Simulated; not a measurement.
**Magnetoresistance across the layers: Ir(100) / 4 Fe(100) / 1 Ir(100) / 4 Fe(100) / Ir(100)**

Wanted: ballistic GMR of Ir(100) / 4 Fe(100) / 1 Ir(100) / 4 Fe(100) / Ir(100) and its neighbours in thickness.

Main program and level: unnamed code; plane-wave DFT, PBE, PAW files, collinear spin; ballistic transport by layer matching (Landauer), zero bias; PAW set soft_1.

Most raw output is cut from this account.

In doubt: warnings of the run leave room for a lower electronic state (step 2), so energies may not be the lowest and differences between runs may mislead.

## 1. The structure

The cell holds 18 atoms: 10 Ir and 8 Fe. Its edges and angles: a = 2.715 Å, b = 2.715 Å, c = 31.980 Å, α = 90.0°, β = 90.0°, γ = 90.0°. It derives from Ir and Fe. Regions: lead, 9 atoms (9 Ir); films, 9 atoms (8 Fe and 1 Ir). The structure is stacked along c, and the current runs across the ab planes.

## 2. Parallel, 1-layer spacer

Two magnetic films with parallel starting moments sit in the lead. A narrow smearing and a dense mesh are used since the coupling energy is a small difference of large numbers. Energies from -0.27 to 0.27 eV in steps of 0.036 eV cover the slope of the Fermi function at 300 K, so the program can form a conductance.

The input, input.yaml:

```yaml
crystal:
  lattice:
    - [2.7148657757, 0.0, 0.0]
    - [0.0, 2.7148657757, 0.0]
    - [0.0, 0.0, 31.9795972116]
  atoms:
    - { symbol: Ir, position: [0.0, 0.0, 0.0300144493] }
    - { symbol: Ir, position: [0.5, 0.5, 0.090043348] }
    - { symbol: Ir, position: [0.0, 0.0, 0.1500722466] }
    - { symbol: Ir, position: [0.5, 0.5, 0.2101011453] }
    - { symbol: Fe, position: [0.0, 0.0, 0.265097533], spin: 3.0 }
    - { symbol: Fe, position: [0.5, 0.5, 0.3150614096], spin: 3.0 }
    - { symbol: Fe, position: [0.0, 0.0, 0.3650252863], spin: 3.0 }
    - { symbol: Fe, position: [0.5, 0.5, 0.414989163], spin: 3.0 }
    - { symbol: Ir, position: [0.0, 0.0, 0.4699855507] }
    - { symbol: Fe, position: [0.5, 0.5, 0.5249819383], spin: 3.0 }
    - { symbol: Fe, position: [0.0, 0.0, 0.574945815], spin: 3.0 }
    - { symbol: Fe, position: [0.5, 0.5, 0.6249096917], spin: 3.0 }
    - { symbol: Fe, position: [0.0, 0.0, 0.6748735684], spin: 3.0 }
    - { symbol: Ir, position: [0.5, 0.5, 0.7298699561] }
    - { symbol: Ir, position: [0.0, 0.0, 0.7898988547] }
    - { symbol: Ir, position: [0.5, 0.5, 0.8499277534] }
    - { symbol: Ir, position: [0.0, 0.0, 0.909956652] }
    - { symbol: Ir, position: [0.5, 0.5, 0.9699855507] }
magnetization:
  spin_polarized: true
kpoints:
  mp_grid: { grid: [15, 15, 1] }
hamiltonian:
  xc: pbe
  pseudopotentials: { kind: paw, paw: { folder: soft_1 } }
scf:
  occupations: { method: fermi_dirac, width: 0.05 }
output:
  transmission:
    leads: [[0, 1]]
    kmesh: [24, 24]
    e_range: [-0.27, 0.27]
    de: 0.036
  write_potential: true
  write_density: true
  volumetric_format: npy
```

On the command line:

```
> dft run input.yaml --threads 8 --pin off --max-ram 15360MiB --backend cpu --events-out ev --progress --plain --runs-dir out
```

Wall time 95 s (8 threads of Intel Xeon 6975P-C (Granite Rapids), shared host); peak memory 3.4 GiB.

Numbers from this step:

| Property | Result |
| --- | --- |
| free energy | -155211.9684 eV |
| energy at zero smearing | -155211.8965 eV |
| Fermi energy | 22.58 eV |
| magnetization | 19.39 μB |
| absolute magnetization | 20.77 μB |
| cell area | 7.370 Å² |
| step of the lead's potential | 6 meV |
| ballistic conductance of the lead | 2.13e15 S/m² |
| estimated errors of the lead's conductance | 0, 7.6, 0.2 % (band edges, k-mesh, distance from neutral) |
| lead conductance per cell | 2.027 G₀ |
| conductance of the junction | 5.16e14 S/m² |
| junction conductance per cell | 0.4907 G₀ |
| estimated errors of the junction's conductance | 0.5, 0, 7.6, 16.8, 1.6 % (energy step, band edges, k-mesh, leads' steps, distance from neutral) |
| area resistance that the stack adds (contact term taken off, spin by spin) | 1.438 fΩ m² |

Per spin. Table of transmission, zone mean by energy, zero at the Fermi level:

| energy (eV) | T up | T down |
| --- | --- | --- |
| -0.270 | 0.644 | 0.288 |
| -0.234 | 0.583 | 0.294 |
| -0.198 | 0.600 | 0.321 |
| -0.162 | 0.545 | 0.334 |
| -0.126 | 0.535 | 0.321 |
| -0.090 | 0.559 | 0.310 |
| -0.054 | 0.552 | 0.369 |
| -0.018 | 0.579 | 0.362 |
| 0.018 | 0.635 | 0.384 |
| 0.054 | 0.637 | 0.410 |
| 0.090 | 0.660 | 0.473 |
| 0.126 | 0.694 | 0.485 |
| 0.162 | 0.702 | 0.446 |
| 0.198 | 0.621 | 0.433 |
| 0.234 | 0.658 | 0.444 |
| 0.270 | 0.637 | 0.418 |

Per spin. Table of open channels, zone mean by energy, zero at the Fermi level:

| energy (eV) | lead up | lead down |
| --- | --- | --- |
| -0.270 | 1.78 | 1.78 |
| -0.234 | 1.77 | 1.77 |
| -0.198 | 1.85 | 1.85 |
| -0.162 | 1.85 | 1.87 |
| -0.126 | 1.90 | 1.92 |
| -0.090 | 1.99 | 1.98 |
| -0.054 | 1.99 | 2.01 |
| -0.018 | 2.01 | 2.01 |
| 0.018 | 2.05 | 2.06 |
| 0.054 | 2.02 | 2.02 |
| 0.090 | 2.02 | 2.03 |
| 0.126 | 2.03 | 2.03 |
| 0.162 | 2.03 | 2.03 |
| 0.198 | 2.10 | 2.17 |
| 0.234 | 2.13 | 2.16 |
| 0.270 | 2.09 | 2.09 |

Transmission over k1 and k2. At -0.0180 eV from the Fermi level (the log's summary may quote the solved energy on the other side of it), spin up.

Ten even steps from '_' (0.00) to '@' (1.70):
```
##**--==##__..______________________..__##==--**
..--==..++__==____::++......++::____==__++..==--
@@==..__++****..__--==::==::==--__..****++__..==
@@##++++--++..==______******______==..++--++++##
______**++..--**--..--++**++--..--**--..++**____
__..==**..--++**==++==..++..==++==**++--..**==..
______..==****++++++====++====++++++****==..____
__________--==++++++::++++++::++++++==--________
____::--__..++++++::..++++++..::++++++..__--::__
____++==__--====::..==++++++==..::====--__==++__
____..::**++..==++++++==--==++++++==..++**::..__
____..==****++++++++++--==--++++++++++****==..__
____..::**++..==++++++==--==++++++==..++**::..__
____++==__--====::..==++++++==..::====--__==++__
____::--__..++++++::..++++++..::++++++..__--::__
__________--==++++++::++++++::++++++==--________
______..==****++++++====++====++++++****==..____
__..==**..--++**==++==..++..==++==**++--..**==..
______**++..--**--..--++**++--..--**--..++**____
@@##++++--++..==______******______==..++--++++##
@@==..__++****..__--==::==::==--__..****++__..==
..--==..++__==____::++......++::____==__++..==--
##**--==##__..______________________..__##==--**
@@##..@@@@______________________________@@@@..##
```
Columns: k1 (b1) from -0.5 to 0.458; rows upwards: k2 (b2) from -0.5 to 0.458.

Open channels over k1 and k2. At -0.0180 eV from the Fermi level (the log's summary may quote the solved energy on the other side of it), spin up.

Ten even steps from '_' (0.00) to '@' (4.00):
```
@@@@##++++__::::++++++++++++++++++::::__++++##@@
@@####++::::::::::++++++++++++++::::::::::++####
++++++::############++++++++++############::++++
++++::##::::::::::::::######::::::::::::::##::++
____::##::::++++++++++++++++++++++++++::::##::__
__::::##::++++++++++++++++++++++++++++++::##::::
++::::##::++++++++++++++++++++++++++++++::##::::
++++::##::++++++++++++++++++++++++++++++::##::++
++++++##::++++++++++##########++++++++++::##++++
++++++++::++++++++##############++++++++::++++++
++++++++##++++++++####@@@@@@####++++++++##++++++
++++++++##++++++++####@@@@@@####++++++++##++++++
++++++++##++++++++####@@@@@@####++++++++##++++++
++++++++::++++++++##############++++++++::++++++
++++++##::++++++++++##########++++++++++::##++++
++++::##::++++++++++++++++++++++++++++++::##::++
++::::##::++++++++++++++++++++++++++++++::##::::
__::::##::++++++++++++++++++++++++++++++::##::::
____::##::::++++++++++++++++++++++++++::::##::__
++++::##::::::::::::::######::::::::::::::##::++
++++++::############++++++++++############::++++
@@####++::::::::::++++++++++++++::::::::::++####
@@@@##++++__::::++++++++++++++++++::::__++++##@@
@@@@@@++++____++++++++++++++++++++++____++++@@@@
```
Columns: k1 (b1) from -0.5 to 0.458; rows upwards: k2 (b2) from -0.5 to 0.458.

The lead's potential steps by 6 meV from period to period, small in itself. The program estimates the junction's conductance to 7.6 % from the k-mesh, 1.6 % from the leads' distance from neutral and 17 % from their steps.

By hand: 1/G − 1/G_lead = 1/0.5159 − 1/2.131 = 1.47 fΩ m² with G in 10¹⁵ S/m².

## 3. Antiparallel, 1-layer spacer, alignment antiparallel

The second film's moments are reversed.

input.yaml, as its differences from that of step 2:

```diff
@@ -15,6 +15,6 @@
     - { symbol: Ir, position: [0.0, 0.0, 0.4699855507] }
-    - { symbol: Fe, position: [0.5, 0.5, 0.5249819383], spin: 3.0 }
-    - { symbol: Fe, position: [0.0, 0.0, 0.574945815], spin: 3.0 }
-    - { symbol: Fe, position: [0.5, 0.5, 0.6249096917], spin: 3.0 }
-    - { symbol: Fe, position: [0.0, 0.0, 0.6748735684], spin: 3.0 }
+    - { symbol: Fe, position: [0.5, 0.5, 0.5249819383], spin: -3.0 }
+    - { symbol: Fe, position: [0.0, 0.0, 0.574945815], spin: -3.0 }
+    - { symbol: Fe, position: [0.5, 0.5, 0.6249096917], spin: -3.0 }
+    - { symbol: Fe, position: [0.0, 0.0, 0.6748735684], spin: -3.0 }
     - { symbol: Ir, position: [0.5, 0.5, 0.7298699561] }
@@ -42 +42,2 @@
   volumetric_format: npy
+  elf: true
```

Elapsed: 2 min, on 8 threads; peak memory 3.7 GiB; 13 min of CPU time.

This step gave:

```
free energy                                                                : -155212.0257 eV
energy at zero smearing                                                    : -155211.9541 eV
Fermi energy                                                               : 22.57 eV
absolute magnetization                                                     : 20.90 μB
step of the lead's potential                                               : 3.4 meV
lead conductance per cell                                                  : 2.026 G₀
conductance of the junction                                                : 3.09e14 S/m²
junction conductance per cell                                              : 0.2944 G₀
estimated errors of the junction's conductance                             : 0.8, 0.2, 10.9, 4.8, 0.4 % (energy step, band edges, k-mesh, leads' steps, distance from neutral)
area resistance that the stack adds (contact term taken off, spin by spin) : 2.762 fΩ m²
```

Per spin. Transmission, zone mean, T up = T down against energy, zero at the Fermi level:

| energy (eV) | transmission, zone mean, T up = T down |
| --- | --- |
| -0.270 | 0.227 |
| -0.234 | 0.185 |
| -0.198 | 0.195 |
| -0.162 | 0.201 |
| -0.126 | 0.236 |
| -0.090 | 0.276 |
| -0.054 | 0.304 |
| -0.018 | 0.313 |
| 0.018 | 0.284 |
| 0.054 | 0.280 |
| 0.090 | 0.269 |
| 0.126 | 0.280 |
| 0.162 | 0.279 |
| 0.198 | 0.290 |
| 0.234 | 0.313 |
| 0.270 | 0.319 |

Transmission over k1 and k2. At -0.0180 eV from the Fermi level (the log's summary may quote the solved energy on the other side of it), spin up.

Ten even steps from '_' (0.000) to '@' (0.931):
```
##**==______::____--..**__**..--____::______==**
::==%%____..______..##______##..______..____%%==
________::......____--::__::--____......::______
______::____..@@..____%%__%%____..@@..____::____
____....____++++++++**--..--**++++++++____....__
__::__....++**%%@@@@##::..::##@@@@%%**++....__::
______..@@++%%@@@@%%++______++%%@@@@%%++@@..____
________..++@@@@++%%++--__--++%%++@@@@++..______
__--..____++@@%%%%::%%------%%::%%%%@@++____..--
__..##--__**##++++%%@@==##==@@%%++++##**__--##..
__**__::%%--::__----==++::++==----__::--%%::__**
__________....____--##::..::##--____....________
__**__::%%--::__----==++::++==----__::--%%::__**
__..##--__**##++++%%@@==##==@@%%++++##**__--##..
__--..____++@@%%%%::%%------%%::%%%%@@++____..--
________..++@@@@++%%++--__--++%%++@@@@++..______
______..@@++%%@@@@%%++______++%%@@@@%%++@@..____
__::__....++**%%@@@@##::..::##@@@@%%**++....__::
____....____++++++++**--..--**++++++++____....__
______::____..@@..____%%__%%____..@@..____::____
________::......____--::__::--____......::______
::==%%____..______..##______##..______..____%%==
##**==______::____--..**__**..--____::______==**
@@##::______________________________________::##
```
Columns: k1 (b1) from -0.5 to 0.458; rows upwards: k2 (b2) from -0.5 to 0.458.

Transmission over k1 and k2. At -0.0180 eV from the Fermi level (the log's summary may quote the solved energy on the other side of it), spin down.

Values, 12 rows by 16 columns, each cell a mean:
```
0.484 0.549 0.024 0.055 0.116 0.013 0.293 0.356 0.124 0.384 0.158 0.016 0.129 0.054 0.200 0.519
0.041 0.031 0.116 0.080 0.252 0.253 0.089 0.422 0.200 0.307 0.065 0.385 0.100 0.098 0.087 0.032
0.045 0.102 0.097 0.203 0.591 0.685 0.688 0.424 0.199 0.533 0.710 0.662 0.468 0.137 0.102 0.119
0.004 0.016 0.242 0.511 0.865 0.739 0.717 0.319 0.081 0.428 0.760 0.812 0.734 0.530 0.066 0.012
0.087 0.357 0.133 0.398 0.745 0.674 0.643 0.524 0.471 0.689 0.585 0.669 0.713 0.229 0.255 0.288
0.136 0.133 0.235 0.310 0.149 0.138 0.403 0.443 0.248 0.502 0.279 0.088 0.220 0.370 0.108 0.217
0.157 0.377 0.335 0.473 0.418 0.397 0.592 0.526 0.475 0.589 0.523 0.349 0.478 0.464 0.313 0.363
0.056 0.108 0.071 0.381 0.869 0.712 0.586 0.447 0.231 0.560 0.583 0.761 0.772 0.243 0.062 0.135
0.049 0.074 0.246 0.519 0.751 0.872 0.761 0.312 0.109 0.465 0.847 0.868 0.633 0.527 0.080 0.109
0.026 0.064 0.119 0.000 0.462 0.459 0.305 0.511 0.254 0.425 0.304 0.582 0.227 0.000 0.147 0.045
0.157 0.327 0.049 0.127 0.072 0.051 0.228 0.275 0.071 0.390 0.074 0.057 0.090 0.135 0.132 0.262
0.762 0.426 0.035 0.017 0.094 0.004 0.135 0.248 0.125 0.162 0.110 0.007 0.091 0.034 0.120 0.545
```
Columns: k1 (b1) from -0.5 to 0.458; rows upwards: k2 (b2) from -0.5 to 0.458.

Spin density in the ca plane at fractional y = 0.000, with atoms of Ir and Fe within 0.2 Å of it.

Ten even steps from '0' (0.0 e/Å³) to '9' (4.9 e/Å³), each cell a mean:
```
00000000000000000000003630000004730000000000
00000000000000000000000110000001200000000000
00000000000000000000000000000000000000000000
00000000000000000000000000000000000000000000
00000000000000000000000000000000000000000000
00000000000000000000000000000000000000000000
00000000000000000000001420000002410000000000
00000000000000000000004851000016940000000000
```
Columns run along c (16.0 Å, from fractional 0.00 to 0.50 of the cell), rows up along a (2.7 Å). Atoms in or near the plane, at fractional coordinates: Ir at (0.03, 0.00), Ir at (0.15, 0.00), Fe at (0.27, 0.00), Fe at (0.37, 0.00), Ir at (0.47, 0.00).

ELF in the ca plane at fractional y = 0.000, with atoms of Ir and Fe within 0.2 Å of it. It is the smooth field of the valence electrons, not physical close to the nuclei.

Ten even steps from '0' (0.14) to '9' (0.88), each cell a mean:
```
10000277301310377201222555531210168410220268
11110022102320122112222355422221023102321123
22222000122222100122222222222223100023222100
22333211332223311332112222222123321233223321
22232100232233100232122222222123200123223210
21221011112221011012222244322222011112221111
11110155201310255101222455522220146301220156
10000399401310499301212544531210179610210389
```
Columns run along c (16.0 Å, from fractional 0.19 to 0.69 of the cell), rows up along a (2.7 Å). Atoms in or near the plane, at fractional coordinates: Fe at (0.27, 0.00), Fe at (0.37, 0.00), Ir at (0.47, 0.00), Fe at (0.57, 0.00), Fe at (0.67, 0.00).

Electrostatic potential energy in the ca plane at fractional y = 0.000, with atoms of Ir and Fe within 0.2 Å of it. With pseudopotentials it is smooth inside the atoms' cores, unlike the true potential.

Values in eV, 5 rows by 16 columns, each cell a mean:
```
-22 -29  22  21 -31 -19  23  16 -27   9  22 -23  -1  24 -16 -33
 10   7  22  22   7  11  22  22  10  21  23  12  19  23  13   6
 20  19  21  22  19  20  21  22  21  23  23  22  23  23  21  19
 -1  -6  22  22  -7   1  23  20  -4  18  23  -1  12  24   3  -8
-28 -35  21  21 -37 -25  23  13 -33   5  21 -29  -6  24 -22 -39
```
Columns run along c (16.0 Å, from fractional 0.00 to 0.50 of the cell; values clipped at the 3rd and 97th percentile), rows up along a (2.7 Å). Atoms in or near the plane, at fractional coordinates: Ir at (0.03, 0.00), Ir at (0.15, 0.00), Fe at (0.27, 0.00), Fe at (0.37, 0.00), Ir at (0.47, 0.00).

The conductance of the junction is 3.1e14 S/m², 40 % under the 5.2e14 S/m² of the last finished run.

## 4. Magnetoresistance, 1-layer spacer

This step: plane-wave DFT, PBE, PAW files, collinear spin; ballistic transport by layer matching (Landauer), zero bias; (parallel - antiparallel) / antiparallel conductance; PAW set soft_1.

This step gave:

- parallel: 5.16e14
- antiparallel: 3.09e14
- magnetoresistance: 66.71 %

Parallel films pass 0.516 and antiparallel ones 0.309×10¹⁵ S/m², a magnetoresistance of 67 %: one spin passes both films easily only when they are parallel.

## 5. Coupling energy, 1-layer spacer

This step: plane-wave DFT, PBE, PAW files, collinear spin; ballistic transport by layer matching (Landauer), zero bias; (E parallel - E antiparallel) / 2A, printed in mJ/m^2; PAW set soft_1.

Numbers from this step:

- E parallel less E antiparallel: 0.05765 eV
- coupling of the two films: 62.66 mJ/m²

The antiparallel state lies lower, by 58 meV per cell.

(Continued in part 2 of 2.)

[Logs are printed without paths, hosts, clocks, repeated set-up lines and the standing remarks that a program may print on its own settings, such as how far it seeks lower states.]

[Hosts, paths, dates, database ids (printed as entryN), source tags and the programs' standing remarks are cut or masked in the printed files.]
